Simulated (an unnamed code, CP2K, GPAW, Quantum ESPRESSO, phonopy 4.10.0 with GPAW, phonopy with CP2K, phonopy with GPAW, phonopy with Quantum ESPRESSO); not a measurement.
# CdH2 (Fm-3m): zone-centre modes from displaced atoms, part 2 of 3

Aim: the zone-centre modes of CdH2 (Fm-3m) from the forces on displaced atoms, in more than one program.

Quantum ESPRESSO 7.5; DFT PBE, scalar-relativistic, plane waves, JTH PAW pseudopotentials (first level; the others are named where they enter).

So far, highest optical zone-centre mode (no LO-TO term) (cm⁻¹): step 5 (force constants by phonopy, Quantum ESPRESSO PBE (own cell)) 631.

The structure was built from a prototype and need not be the compound's stable phase.

### Step 7. From forces to phonons, GPAW PBE

Level of this step: DFT PBE, scalar-relativistic, plane waves, GPAW PAW setups (phonopy 4.10.0 with GPAW).

phonons.py

```python
import numpy as np
import phonopy

ph = phonopy.load('phonopy_disp.yaml', produce_fc=False, is_nac=False)
f = np.load('forces.npy')
ph.forces = f - f.mean(axis=1, keepdims=True)
ph.produce_force_constants()
ph.symmetrize_force_constants()
ph.run_qpoints([[0, 0, 0]])
print('THz', np.round(ph.qpoints.frequencies[0], 3))
ph.set_irreps([0, 0, 0], degeneracy_tolerance=0.05)
ph.show_irreps()
```

Started as:

```bash
$ python phonons.py
```

The log of the run:

```text
THz [-9.309 -9.309 -9.309 -0.     0.     0.    18.505 18.505 18.505]

-------------------------------
  Irreducible representations
-------------------------------
q-point: [0. 0. 0.]
Point group: m-3m
Point group at q-point: m-3m

Original rotation matrices:

     1         2         3         4         5         6
 --------  --------  --------  --------  --------  --------
  1  0  0  -1  0  0   1  1  1  -1 -1 -1   0  1  0   0 -1  0
  0  1  0   0 -1  0   0  0 -1   0  0  1   1  0  0  -1  0  0
  0  0  1   0  0 -1  -1  0  0   1  0  0  -1 -1 -1   1  1  1

     7         8         9        10        11        12
 --------  --------  --------  --------  --------  --------
  0  0 -1   0  0  1   0  0  1   0  0 -1  -1  0  0   1  0  0
  1  1  1  -1 -1 -1  -1 -1 -1   1  1  1   0 -1  0   0  1  0
  0 -1  0   0  1  0   1  0  0  -1  0  0   1  1  1  -1 -1 -1

    13        14        15        16        17        18
 --------  --------  --------  --------  --------  --------
 -1 -1 -1   1  1  1   0 -1  0   0  1  0   0  0  1   0  0 -1
  0  0  1   0  0 -1  -1  0  0   1  0  0   0  1  0   0 -1  0
  0  1  0   0 -1  0   0  0 -1   0  0  1  -1 -1 -1   1  1  1

    19        20        21        22        23        24
 --------  --------  --------  --------  --------  --------
 -1  0  0   1  0  0  -1 -1 -1   1  1  1   0 -1  0   0  1  0
  0  0 -1   0  0  1   1  0  0  -1  0  0   1  1  1  -1 -1 -1
  0 -1  0   0  1  0   0  0  1   0  0 -1  -1  0  0   1  0  0

    25        26        27        28        29        30
 --------  --------  --------  --------  --------  --------
  1  0  0  -1  0  0   1  1  1  -1 -1 -1   0  1  0   0 -1  0
 -1 -1 -1   1  1  1   0 -1  0   0  1  0   0  0  1   0  0 -1
  0  1  0   0 -1  0   0  0 -1   0  0  1   1  0  0  -1  0  0

    31        32        33        34        35        36
 --------  --------  --------  --------  --------  --------
  0  0 -1   0  0  1  -1 -1 -1   1  1  1   0 -1  0   0  1  0
[...]
37        38        39        40        41        42
 --------  --------  --------  --------  --------  --------
[...]
43        44        45        46        47        48
 --------  --------  --------  --------  --------  --------
[...]
Transformation matrix:

-0.500  0.000 -0.500
 0.000  0.500  0.500
 0.500  0.500  0.000

Rotation matrices after transformation matrix:

     E         i        C4        S4       C4^2       sgh
 --------  --------  --------  --------  --------  --------
[...]
C4        S4       C4^2       sgh       C2        sgd
 --------  --------  --------  --------  --------  --------
[...]
C4^2       sgh       C2        sgd       C3        S6
 --------  --------  --------  --------  --------  --------
[...]
C2        sgd       C3        S6        C4        S4
 --------  --------  --------  --------  --------  --------
[...]
C3        S6        C2        sgd       C3        S6
 --------  --------  --------  --------  --------  --------
[...]
C4        S4        C3        S6        C4        S4
 --------  --------  --------  --------  --------  --------
[...]
0  1  0   0 -1  0   0  0  1   0  0 -1   0  0  1   0  0 -1
  1  0  0  -1  0  0   1  0  0  -1  0  0   0 -1  0   0  1  0

    C3        S6        C2        sgd       C3        S6
 --------  --------  --------  --------  --------  --------
  0 -1  0   0  1  0  -1  0  0   1  0  0   0 -1  0   0  1  0
  0  0  1   0  0 -1   0  0  1   0  0 -1   0  0 -1   0  0  1
 -1  0  0   1  0  0   0  1  0   0 -1  0   1  0  0  -1  0  0

    C2        sgd       C3        S6        C4        S4
 --------  --------  --------  --------  --------  --------
 -1  0  0   1  0  0   0  1  0   0 -1  0   1  0  0  -1  0  0
  0  0 -1   0  0  1   0  0 -1   0  0  1   0  0 -1   0  0  1
  0 -1  0   0  1  0  -1  0  0   1  0  0   0  1  0   0 -1  0

Character table:

  1 (  -9.309): T1u
    ( 3,   0.0) ( 3, 180.0) ( 1,   0.0) ( 1, 180.0) ( 1, 180.0) ( 1,   0.0)
    ( 1,   0.0) ( 1, 180.0) ( 1, 180.0) ( 1,   0.0) ( 1, 180.0) ( 1,   0.0)
    ( 1, 180.0) ( 1,   0.0) ( 1, 180.0) ( 1,   0.0) ( 0,   0.0) ( 0,   0.0)
    ( 1, 180.0) ( 1,   0.0) ( 0,   0.0) ( 0,   0.0) ( 1,   0.0) ( 1, 180.0)
    ( 0,   0.0) ( 0,   0.0) ( 1, 180.0) ( 1,   0.0) ( 0,   0.0) ( 0,   0.0)
    ( 1,   0.0) ( 1, 180.0) ( 0,   0.0) ( 0,   0.0) ( 1,   0.0) ( 1, 180.0)
    ( 0,   0.0) ( 0,   0.0) ( 1, 180.0) ( 1,   0.0) ( 0,   0.0) ( 0,   0.0)
    ( 1, 180.0) ( 1,   0.0) ( 0,   0.0) ( 0,   0.0) ( 1,   0.0) ( 1, 180.0)

  4 (   0.000): T1u
    ( 3,   0.0) ( 3, 180.0) ( 1,   0.0) ( 1, 180.0) ( 1, 180.0) ( 1,   0.0)
    ( 1,   0.0) ( 1, 180.0) ( 1, 180.0) ( 1,   0.0) ( 1, 180.0) ( 1,   0.0)
    ( 1, 180.0) ( 1,   0.0) ( 1, 180.0) ( 1,   0.0) ( 0,   0.0) ( 0,   0.0)
    ( 1, 180.0) ( 1,   0.0) ( 0,   0.0) ( 0,   0.0) ( 1,   0.0) ( 1, 180.0)
    ( 0,   0.0) ( 0,   0.0) ( 1, 180.0) ( 1,   0.0) ( 0,   0.0) ( 0,   0.0)
    ( 1,   0.0) ( 1, 180.0) ( 0,   0.0) ( 0,   0.0) ( 1,   0.0) ( 1, 180.0)
    ( 0,   0.0) ( 0,   0.0) ( 1, 180.0) ( 1,   0.0) ( 0,   0.0) ( 0,   0.0)
    ( 1, 180.0) ( 1,   0.0) ( 0,   0.0) ( 0,   0.0) ( 1,   0.0) ( 1, 180.0)

  7 (  18.505): T2g
    ( 3,   0.0) ( 3,   0.0) ( 1, 180.0) ( 1, 180.0) ( 1, 180.0) ( 1, 180.0)
    ( 1, 180.0) ( 1, 180.0) ( 1, 180.0) ( 1, 180.0) ( 1,   0.0) ( 1,   0.0)
    ( 1, 180.0) ( 1, 180.0) ( 1,   0.0) ( 1,   0.0) ( 0,   0.0) ( 0,   0.0)
    ( 1,   0.0) ( 1,   0.0) ( 0,   0.0) ( 0,   0.0) ( 1, 180.0) ( 1, 180.0)
    ( 0,   0.0) ( 0,   0.0) ( 1,   0.0) ( 1,   0.0) ( 0,   0.0) ( 0,   0.0)
    ( 1, 180.0) ( 1, 180.0) ( 0,   0.0) ( 0,   0.0) ( 1, 180.0) ( 1, 180.0)
    ( 0,   0.0) ( 0,   0.0) ( 1,   0.0) ( 1,   0.0) ( 0,   0.0) ( 0,   0.0)
    ( 1,   0.0) ( 1,   0.0) ( 0,   0.0) ( 0,   0.0) ( 1, 180.0) ( 1, 180.0)
```

Numbers from this step:

```yaml
highest_optical_zone_centre_mode_no_lo_to_term: 617.2 cm⁻¹
lowest_optical_zone_centre_mode: -310.5 cm⁻¹
```

No LO-TO term; unit eigenvectors of the mass-weighted matrix. The modes at Γ (shares of kinetic energy by element, %) (negative means imaginary):

| mode | frequency (cm⁻¹) | symmetry | Cd % | H % |
| --- | --- | --- | --- | --- |
| 1 | -310.5 | T1u | 2 | 98 |
| 2 | -310.5 | T1u | 2 | 98 |
| 3 | -310.5 | T1u | 2 | 98 |
| 4 | 0.0 | T1u | 98 | 2 |
| 5 | 0.0 | T1u | 98 | 2 |
| 6 | 0.0 | T1u | 98 | 2 |
| 7 | 617.2 | T2g | 0 | 100 |
| 8 | 617.2 | T2g | 0 | 100 |
| 9 | 617.2 | T2g | 0 | 100 |

The highest optical mode goes from 631 cm⁻¹ in the first level to 617 cm⁻¹ in the same cell.

### Step 8. The two compared: Quantum ESPRESSO PBE JTH PAW 40 (own cell) and GPAW PBE 650

Both runs label their modes, so like is set beside like.

Worked out from the results:

- root-mean-square difference: 20.28 cm⁻¹
- largest difference: 25.27 cm⁻¹

Optical modes, paired by symmetry label. Frequencies side by side, by row:

```
q (reciprocal lattice)  mode  Quantum ESPRESSO PBE JTH PAW 40 (own cell) (cm⁻¹)  GPAW PBE 650 (cm⁻¹)
                 0 0 0     1                                             -285.3               -310.5
                 0 0 0     2                                             -285.3               -310.5
                 0 0 0     3                                             -285.3               -310.5
                 0 0 0     7                                              630.8                617.2
                 0 0 0     8                                              630.8                617.2
                 0 0 0     9                                              630.8                617.2
```

The largest difference on the solved modes is 25.3 cm⁻¹, 4.0 % of the first level's highest frequency, on a mode that goes from 285i to 311i cm⁻¹.

### Step 9. Forces on displaced atoms, GPAW PBE szp(dzp)

Atomic orbitals (szp(dzp)) on a grid make a smaller and less complete basis than plane waves.

This step: DFT PBE, scalar-relativistic, numerical atomic orbitals (szp(dzp)), GPAW PAW setups (GPAW 26.7.0).

forces.py

```python
import os
import numpy as np
from ase.io import read, write
from gpaw import GPAW, FermiDirac
from glob import glob
from ase.parallel import parprint, world

def calculator(label):
    return GPAW(mode='lcao', basis='szp(dzp)', h=0.14, xc='PBE', kpts={'size': (14, 14, 14), 'gamma': True},
                occupations=FermiDirac(0.1), convergence={'density': 1e-7}, maxiter=200, txt=label + '.txt')

forces = []
for name in sorted(glob('POSCAR-*')):
    atoms = read(name, format='vasp')
    atoms.calc = calculator(name.replace('POSCAR', 'disp'))
    forces.append(atoms.get_forces())
    parprint(name, 'energy', round(atoms.get_potential_energy(), 6), 'eV  largest force', round(float(abs(forces[-1]).max()), 5), 'eV/A', flush=True)
if world.rank == 0:
    np.save('forces.npy', np.array(forces))
```

POSCAR

```
Cd H 
 1.0000000000000000
    -2.5491564000000002    0.0000000000000000    2.5491564000000007
     0.0000000000000000    2.5491564000000002    2.5491564000000007
    -2.5491564000000002    2.5491564000000002    0.0000000000000000
 Cd  H  
   1   2
Direct
  0.0000000000000000  0.0000000000000000 -0.0000000000000000
  0.7500000000000000  0.7500000000000000  0.7500000000000000
  0.2500000000000000  0.2500000000000000  0.2500000000000000
```

displace.py

```python
import phonopy
from phonopy.interface.calculator import read_crystal_structure, write_supercells_with_displacements

cell, info = read_crystal_structure('POSCAR', interface_mode='vasp')
ph = phonopy.Phonopy(cell, supercell_matrix=[1, 1, 1], primitive_matrix='P')
ph.generate_displacements(distance=0.02)
write_supercells_with_displacements('vasp', ph.supercell, ph.supercells_with_displacements)
ph.save('phonopy_disp.yaml')
print(len(ph.supercells_with_displacements), 'displaced supercells of', len(ph.supercell), 'atoms')
```

Started as:

```bash
$ python displace.py
$ mpirun -n 4 gpaw python forces.py
```

The log of the run:

```text
POSCAR-001 energy -5.300166 eV  largest force 0.01121 eV/A
POSCAR-002 energy -5.299979 eV  largest force 0.01423 eV/A
```

Numbers from this step:

```
net force left over, by displaced cell : 3.00e-4, 0.00705 eV/Å
```

The largest force components lie between 0.011 and 0.014 eV/Å. The forces don't sum to zero: up to 0.0070 eV/Å is left over, a ripple of the grid that the frequencies inherit.

### Step 10. From forces to phonons, GPAW PBE szp(dzp)

phonons.py is that of step 7.

Started as:

```bash
$ python phonons.py
```

The log of the run:

```text
THz [-10.629 -10.629 -10.629  -0.     -0.      0.     16.377  16.377  16.377]

-------------------------------
  Irreducible representations
-------------------------------
q-point: [0. 0. 0.]
Point group: m-3m
Point group at q-point: m-3m

Original rotation matrices:

     1         2         3         4         5         6
 --------  --------  --------  --------  --------  --------
  1  0  0  -1  0  0   1  1  1  -1 -1 -1   0  1  0   0 -1  0
  0  1  0   0 -1  0   0  0 -1   0  0  1   1  0  0  -1  0  0
  0  0  1   0  0 -1  -1  0  0   1  0  0  -1 -1 -1   1  1  1

     7         8         9        10        11        12
 --------  --------  --------  --------  --------  --------
[...]
13        14        15        16        17        18
 --------  --------  --------  --------  --------  --------
[...]
37        38        39        40        41        42
[...]
43        44        45        46        47        48
[...]
Transformation matrix:

-0.500  0.000 -0.500
 0.000  0.500  0.500
 0.500  0.500  0.000

[...]
C4        S4       C4^2       sgh       C2        sgd
[...]
C4^2       sgh       C2        sgd       C3        S6
[...]
C2        sgd       C3        S6        C4        S4
[...]
C3        S6        C2        sgd       C3        S6
[...]
C4        S4        C3        S6        C4        S4
[...]
C3        S6        C2        sgd       C3        S6
 --------  --------  --------  --------  --------  --------
[...]
C2        sgd       C3        S6        C4        S4
 --------  --------  --------  --------  --------  --------
[...]
0  0 -1   0  0  1   0  0 -1   0  0  1   0  0 -1   0  0  1
  0 -1  0   0  1  0  -1  0  0   1  0  0   0  1  0   0 -1  0

Character table:

  1 ( -10.629): T1u
    ( 3,   0.0) ( 3, 180.0) ( 1,   0.0) ( 1, 180.0) ( 1, 180.0) ( 1,   0.0)
    ( 1,   0.0) ( 1, 180.0) ( 1, 180.0) ( 1,   0.0) ( 1, 180.0) ( 1,   0.0)
    ( 1, 180.0) ( 1,   0.0) ( 1, 180.0) ( 1,   0.0) ( 0,   0.0) ( 0,   0.0)
[...]
4 (   0.000): T1u
[...]
7 (  16.377): T2g
[...]
( 0,   0.0) ( 0,   0.0) ( 1,   0.0) ( 1,   0.0) ( 0,   0.0) ( 0,   0.0)
    ( 1,   0.0) ( 1,   0.0) ( 0,   0.0) ( 0,   0.0) ( 1, 180.0) ( 1, 180.0)
```

Worked out from the results:

```
highest optical zone-centre mode (no LO-TO term) : 546.3 cm⁻¹
lowest optical zone-centre mode                  : -354.5 cm⁻¹
```

No LO-TO term; unit eigenvectors of the mass-weighted matrix. Modes at Γ, with each element's share of the kinetic energy (negative means imaginary):

| mode | frequency (cm⁻¹) | symmetry | Cd % | H % |
| --- | --- | --- | --- | --- |
| 1 | -354.5 | T1u | 2 | 98 |
| 2 | -354.5 | T1u | 2 | 98 |
| 3 | -354.5 | T1u | 2 | 98 |
| 4 | 0.0 | T1u | 98 | 2 |
| 5 | 0.0 | T1u | 98 | 2 |
| 6 | 0.0 | T1u | 98 | 2 |
| 7 | 546.3 | T2g | 0 | 100 |
| 8 | 546.3 | T2g | 0 | 100 |
| 9 | 546.3 | T2g | 0 | 100 |

Displacements in mode 3 (-354.5 cm⁻¹), the largest set to 1:
```
Cd1  0.00  0.00 -0.02
H2   0.00  0.00  1.00
H3   0.00  0.00  1.00
```

Displacements in mode 8 (546.3 cm⁻¹), the largest set to 1:
```
Cd1  0.00  0.00  0.00
H2  -0.01  0.01 -1.00
H3   0.01 -0.01  1.00
```

The highest optical mode goes from 631 cm⁻¹ in the first level to 546 cm⁻¹ in the same cell.

### Step 11. Side by side: Quantum ESPRESSO PBE JTH PAW 40 (own cell) and GPAW PBE szp(dzp)

Numbers from this step:

```yaml
root_mean_square_difference: 77.28 cm⁻¹
largest_difference: 84.53 cm⁻¹
```

Optical modes, paired by symmetry label. Frequencies side by side, by row:

```csv
q (reciprocal lattice),mode,Quantum ESPRESSO PBE JTH PAW 40 (own cell) (cm⁻¹),GPAW PBE szp(dzp) (cm⁻¹)
0 0 0,1,-285.3,-354.5
0 0 0,2,-285.3,-354.5
0 0 0,3,-285.3,-354.5
0 0 0,7,630.8,546.3
0 0 0,8,630.8,546.3
0 0 0,9,630.8,546.3
```

The largest difference on the solved modes is 84.5 cm⁻¹, 13 % of the first level's highest frequency, on a mode that goes from 631 to 546 cm⁻¹.

### Step 12. Displaced cells, CP2K PBE DZVP-MOLOPT-SR-GTH

Gaussian orbitals (DZVP-MOLOPT-SR-GTH) carry the states and a plane-wave grid the density; both limit the forces.

This step: DFT PBE, Gaussian and plane waves, DZVP-MOLOPT-SR-GTH basis, GTH pseudopotentials (CP2K 2026.2).

forces.py

```python
import os
import numpy as np
from ase.io import read, write
from ase.units import Rydberg
from ase.calculators.cp2k import CP2K
from glob import glob

INP = '''&FORCE_EVAL
 &DFT
  &XC
   &XC_FUNCTIONAL PBE
   &END
  &END
  &MGRID
   REL_CUTOFF 60
  &END
  &QS
   EPS_DEFAULT 1E-12
  &END
  &KPOINTS
   SCHEME MONKHORST-PACK 14 14 14
   GAMMA_CENTERED T
  &END
  &SCF
   EPS_SCF 2E-8
   SCF_GUESS ATOMIC
   ADDED_MOS 8
   &DIAGONALIZATION
   &END
   &MIXING
    METHOD BROYDEN_MIXING
    ALPHA 0.2
    NBUFFER 10
   &END
   &SMEAR
    METHOD FERMI_DIRAC
    ELECTRONIC_TEMPERATURE 1160
   &END
  &END
 &END
&END'''

def calculator(label):
    return CP2K(command='mpirun -n 4 cp2k.psmp -s', label=label, xc=None, basis_set='DZVP-MOLOPT-SR-GTH', basis_set_file='BASIS_MOLOPT',
                potential_file='GTH_POTENTIALS', pseudo_potential='GTH-PBE', cutoff=800 * Rydberg, max_scf=200,
                stress_tensor=False, print_level='MEDIUM', inp=INP)

forces = []
for name in sorted(glob('POSCAR-*')):
    atoms = read(name, format='vasp')
    atoms.calc = calculator(name.replace('POSCAR', 'disp'))
    forces.append(atoms.get_forces())
    print(name, 'energy', round(atoms.get_potential_energy(), 6), 'eV  largest force', round(float(abs(forces[-1]).max()), 5), 'eV/A', flush=True)
    atoms.calc.close()
np.save('forces.npy', np.array(forces))
```

POSCAR is that of step 9.

displace.py is that of step 9.

Started as:

```bash
$ python displace.py
$ python forces.py
```

The log of the run:

```text
POSCAR-001 energy -1283.442425 eV  largest force 0.01441 eV/A
POSCAR-002 energy -1283.442112 eV  largest force 0.01486 eV/A
```

Numbers from this step:

```
net force left over, by displaced cell : 0, 0 eV/Å
```

The largest force component is 0.015 eV/Å.

(Part 2 of 3 ends here.)

[Host names and launcher messages were left out of these logs when they were recorded.]

[Logs are printed without paths, hosts, clocks, repeated set-up lines and the standing remarks that a program may print on its own settings, such as how far it seeks lower states.]

[Hosts, paths, dates, database ids (printed as entryN), source tags and the programs' standing remarks are cut or masked in the printed files.]
